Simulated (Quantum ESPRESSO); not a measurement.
# LaP (invented, zincblende type): band edges, effective masses and transport, part 5 of 6

Wanted: the gap, valleys, effective masses and constant-relaxation-time transport of LaP (invented, zincblende type).

Quantum ESPRESSO 7.5; DFT PBE, scalar-relativistic, plane waves, SSSP efficiency pseudopotentials.

So far, gap on the ground-state mesh (eV): step 2 (a first look on a coarse mesh) 1.42; step 3 (relaxation) 1.55. The relaxed cell has a = 6.628 Å (conventional setting).

## Step 7: Search between mesh points

An extremum need not lie on a mesh point. Small steps around each candidate give slope and curvature, and a Newton step moves towards the true extremum.

bands.in

```
&control
  verbosity = 'high'
   calculation = 'bands'
   prefix = 'x'
   outdir = './tmp'
   pseudo_dir = './pseudo'
/
&system
  nbnd = 16
   ibrav = 0
   nat = 2
   ntyp = 2
   ecutwfc = 45.0
   ecutrho = 360.0
   occupations = 'fixed'
/
&electrons
  diago_full_acc = .true.
  diago_thr_init = 1.0d-9
   conv_thr = 1.0d-12
   mixing_beta = 0.7
   electron_maxstep = 100
/
ATOMIC_SPECIES
 La    138.9055  La.upf
 P      30.9738  P.upf
CELL_PARAMETERS angstrom
     0.000000000    3.314204307    3.314204307
     3.314204307    0.000000000    3.314204307
     3.314204307    3.314204307    0.000000000
ATOMIC_POSITIONS crystal
 La     0.000000000   0.000000000   0.000000000
 P      0.250000000   0.250000000   0.250000000
K_POINTS crystal
 76
   0.000000000  0.388888889 -0.388888889 1
   0.000000000  0.412945150 -0.364832628 1
   0.024056261  0.388888889 -0.364832628 1
   0.024056261  0.412945150 -0.388888889 1
   0.017010345  0.405899234 -0.354868198 1
  -0.017010345  0.405899234 -0.388888889 1
   0.017010345  0.422909580 -0.371878543 1
  -0.017010345  0.388888889 -0.371878543 1
      [... 68 more points cut here ...]
```

Launch:

```console
$ OMP_NUM_THREADS=1 mpirun -n 4 pw.x -nk 4 -in bands.in > bands.out
```

The program printed:

```text
[banner, memory and clock lines left out]
Program PWSCF v.7.5

     file La.upf: wavefunction(s)  6S 0P 5D 0D 4F 0F renormalized

     Atomic positions and unit cell read from directory:
     ./tmp/x.save/

     Message from routine setup:
     using ibrav=0 with symmetry is DISCOURAGED, use correct ibrav instead

     G-vector sticks info

     bravais-lattice index     =            0
     lattice parameter (alat)  =       8.8571  a.u.
     unit-cell volume          =     491.3200 (a.u.)^3
     number of atoms/cell      =            2
     number of atomic types    =            2
     number of electrons       =        16.00
     number of Kohn-Sham states=           16
     kinetic-energy cutoff     =      45.0000  Ry
     charge density cutoff     =     360.0000  Ry
     Exchange-correlation= PBE
                           (   1   4   3   4   0   0   0)

     celldm(1)=   8.857133  celldm(2)=   0.000000  celldm(3)=   0.000000
     celldm(4)=   0.000000  celldm(5)=   0.000000  celldm(6)=   0.000000

     crystal axes: (cart. coord. in units of alat)
               a(1) = (   0.000000   0.707107   0.707107 )
               a(2) = (   0.707107   0.000000   0.707107 )
               a(3) = (   0.707107   0.707107   0.000000 )

     reciprocal axes: (cart. coord. in units 2 pi/alat)
               b(1) = ( -0.707107  0.707107  0.707107 )
               b(2) = (  0.707107 -0.707107  0.707107 )
               b(3) = (  0.707107  0.707107 -0.707107 )

     PseudoPot. # 1 for La read from file:
     ./pseudo/La.upf
     Pseudo is Projector augmented-wave + core cor, Zval = 11.0
     Shape of augmentation charge: BESSEL
     Using radial grid of 1101 points,  8 beta functions with:
                l(1) =   0
                l(2) =   0
                l(3) =   1
                l(4) =   1
                l(5) =   2
                l(6) =   2
                l(7) =   3
                l(8) =   3
     Q(r) pseudized with 0 coefficients

     PseudoPot. # 2 for P  read from file:
     ./pseudo/P.upf
     Pseudo is Ultrasoft + core correction, Zval =  5.0
     Using radial grid of 1147 points,  6 beta functions with:
                l(1) =   0
                l(2) =   0
                l(3) =   1
                l(4) =   1
                l(5) =   2
                l(6) =   2
     Q(r) pseudized with 0 coefficients

     atomic species   valence    mass     pseudopotential
     La               11.00   138.90550     La( 1.00)
     P                 5.00    30.97380     P ( 1.00)

     24 Sym. Ops. (no inversion) found

   Cartesian axes

     site n.     atom                  positions (alat units)
         1        La     tau(   1) = (   0.0000000   0.0000000   0.0000000  )
         2        P      tau(   2) = (   0.3535534   0.3535534   0.3535534  )

   Crystallographic axes

     site n.     atom                  positions (cryst. coord.)
         1        La     tau(   1) = (  0.0000000  0.0000000  0.0000000  )
         2        P      tau(   2) = (  0.2500000  0.2500000  0.2500000  )

     number of k points=    76
                       cart. coord. in units 2pi/alat
        k(    1) = (   0.0000000  -0.5499719   0.5499719), wk =   0.0263158
        k(    2) = (   0.0340207  -0.5499719   0.5499719), wk =   0.0263158
        k(    3) = (   0.0000000  -0.5159513   0.5499719), wk =   0.0263158
        k(    4) = (  -0.0000000  -0.5499719   0.5839926), wk =   0.0263158
        k(    5) = (   0.0240563  -0.5259157   0.5499719), wk =   0.0263158
        k(    6) = (   0.0240563  -0.5740282   0.5499719), wk =   0.0263158
        [...]

                       cryst. coord.
        k(    1) = (   0.0000000   0.3888889  -0.3888889), wk =   0.0263158
        k(    2) = (   0.0000000   0.4129451  -0.3648326), wk =   0.0263158
        k(    3) = (   0.0240563   0.3888889  -0.3648326), wk =   0.0263158
        k(    4) = (   0.0240563   0.4129451  -0.3888889), wk =   0.0263158
        k(    5) = (   0.0170103   0.4058992  -0.3548682), wk =   0.0263158
        k(    6) = (  -0.0170103   0.4058992  -0.3888889), wk =   0.0263158
        [...]

     Dense  grid:    56833 G-vectors     FFT dimensions: (  54,  54,  54)

     Smooth grid:    19987 G-vectors     FFT dimensions: (  40,  40,  40)

     Dynamical RAM for                 wfc:       0.61 MB

     Dynamical RAM for     wfc (w. buffer):       0.61 MB

     Dynamical RAM for           str. fact:       1.73 MB

     Dynamical RAM for           local pot:       0.00 MB

     Dynamical RAM for          nlocal pot:       1.91 MB

     Dynamical RAM for                qrad:       7.31 MB

     Dynamical RAM for          rho,v,vnew:       6.21 MB

     Dynamical RAM for           G-vectors:       3.40 MB

     Dynamical RAM for          h,s,v(r/c):       0.05 MB

     Dynamical RAM for          <psi|beta>:       0.01 MB

     Dynamical RAM for                 psi:       1.22 MB

     Dynamical RAM for                hpsi:       1.22 MB

     Dynamical RAM for                spsi:       1.22 MB

     Dynamical RAM for      wfcinit/wfcrot:       1.23 MB

     Dynamical RAM for           addusdens:     121.19 MB

     The potential is recalculated from file :
     ./tmp/x.save/charge-density

     negative rho (up, down):  8.813E-05 0.000E+00
     Starting wfcs are   36 randomized atomic wfcs
     Checking if some PAW data can be deallocated...
       PAW data deallocated on    2 nodes for type:  1

     Band Structure Calculation
     Davidson diagonalization with overlap

     Computing kpt #:     1  of    19 on this pool

     Computing kpt #:     2  of    19 on this pool

     Computing kpt #:     3  of    19 on this pool

     Computing kpt #:     4  of    19 on this pool

     Computing kpt #:     5  of    19 on this pool

     Computing kpt #:     6  of    19 on this pool

     Computing kpt #:     7  of    19 on this pool

     Computing kpt #:     8  of    19 on this pool

     Computing kpt #:     9  of    19 on this pool

     Computing kpt #:    10  of    19 on this pool

     Computing kpt #:    11  of    19 on this pool

     Computing kpt #:    12  of    19 on this pool

     Computing kpt #:    13  of    19 on this pool

     Computing kpt #:    14  of    19 on this pool

     Computing kpt #:    15  of    19 on this pool

     Computing kpt #:    16  of    19 on this pool

     Computing kpt #:    17  of    19 on this pool

     Computing kpt #:    18  of    19 on this pool

     Computing kpt #:    19  of    19 on this pool

     ethr =  1.00E-09,  avg # of iterations = 90.2

     End of band structure calculation

          k = 0.0000-0.5500 0.5500 (  2504 PWs)   bands (ev):

   -26.1566 -10.1186  -9.9608  -9.9071  -1.9523   4.1228   5.3907   5.4615
     7.2063   8.3557   8.4094   8.5657   8.6130   8.7243   8.8024   8.8420

          k = 0.0340-0.5500 0.5500 (  2507 PWs)   bands (ev):

   -26.1567 -10.1181  -9.9595  -9.9067  -1.9554   4.1236   5.3805   5.4533
     7.2217   8.3521   8.4116   8.5658   8.6137   8.7239   8.8017   8.8424

          k = 0.0000-0.5160 0.5500 (  2507 PWs)   bands (ev):

   -26.1567 -10.1134  -9.9658  -9.9045  -1.9560   4.1908   5.2971   5.4467
     7.2101   8.3648   8.4007   8.5629   8.6198   8.7194   8.8031   8.8513

          k =-0.0000-0.5500 0.5840 (  2500 PWs)   bands (ev):

   -26.1565 -10.1232  -9.9550  -9.9102  -1.9493   4.0665   5.4151   5.5281
     7.2143   8.3327   8.4257   8.5665   8.6066   8.7287   8.8024   8.8345

     [... levels at further points cut ...]
          k =-0.7071 0.2902 0.0241 (  2503 PWs)   bands (ev):

   -26.1563 -10.1072  -9.9645  -9.9221  -1.9396   4.3756   4.9139   5.6773
     7.2128   8.2455   8.4481   8.5434   8.6180   8.7173   8.8124   8.8717

     XML data file, pseudopotentials, collected wavefunctions
```

Wall time 15 s (4 MPI ranks of AMD EPYC 9R14 (Zen 4), shared host); peak memory 0.2 GiB.

## Step 8: Search between mesh points

Changes to bands.in since step 7:

```diff
@@ -35,10 +35,10 @@
  76
-   0.000000000  0.388888889 -0.388888889 1
-   0.000000000  0.412945150 -0.364832628 1
-   0.024056261  0.388888889 -0.364832628 1
-   0.024056261  0.412945150 -0.388888889 1
-   0.017010345  0.405899234 -0.354868198 1
-  -0.017010345  0.405899234 -0.388888889 1
-   0.017010345  0.422909580 -0.371878543 1
-  -0.017010345  0.388888889 -0.371878543 1
+   0.000000000  0.386903039 -0.386903039 1
+   0.000000000  0.394921792 -0.378884285 1
+   0.008018754  0.386903039 -0.378884285 1
+   0.008018754  0.394921792 -0.386903039 1
+   0.005670115  0.392573154 -0.375562808 1
+  -0.005670115  0.392573154 -0.386903039 1
+   0.005670115  0.398243269 -0.381232924 1
+  -0.005670115  0.386903039 -0.381232924 1
       [... 68 more points cut here ...]
```

The program printed:

```text
[banner, memory and clock lines left out]
Program PWSCF v.7.5

     file La.upf: wavefunction(s)  6S 0P 5D 0D 4F 0F renormalized

     Atomic positions and unit cell read from directory:
     ./tmp/x.save/

     Message from routine setup:
     using ibrav=0 with symmetry is DISCOURAGED, use correct ibrav instead

     G-vector sticks info

     bravais-lattice index     =            0
     lattice parameter (alat)  =       8.8571  a.u.
     unit-cell volume          =     491.3200 (a.u.)^3
     number of atoms/cell      =            2
[...]
k = 0.0113-0.5472 0.5472 (  2507 PWs)   bands (ev):

   -26.1566 -10.1177  -9.9615  -9.9065  -1.9532   4.1332   5.3796   5.4539
[...]
k =-0.0000-0.5358 0.5472 (  2504 PWs)   bands (ev):

[...]
k =-0.0000-0.5472 0.5585 (  2508 PWs)   bands (ev):

[...]
[... levels at further points cut ...]
          k =-0.7071 0.3270 0.0080 (  2496 PWs)   bands (ev):

   -26.1563 -10.1037  -9.9679  -9.9229  -1.9382   4.5015   4.7742   5.6824
     7.2069   8.2394   8.4481   8.5412   8.6196   8.7154   8.8132   8.8900

     XML data file, pseudopotentials, collected wavefunctions
```

It took 15 s on 4 MPI ranks; peak memory 0.19 GiB; 58 s of CPU time.

(Part 5 of 6 ends here.)

[Launcher and loader lines and one remark on files are left out of these logs.]

[Logs are printed without paths, hosts, clocks, repeated set-up lines and the standing remarks that a program may print on its own settings, such as how far it seeks lower states.]

[Hosts, paths, dates, database ids (printed as entryN), source tags and the programs' standing remarks are cut or masked in the printed files.]
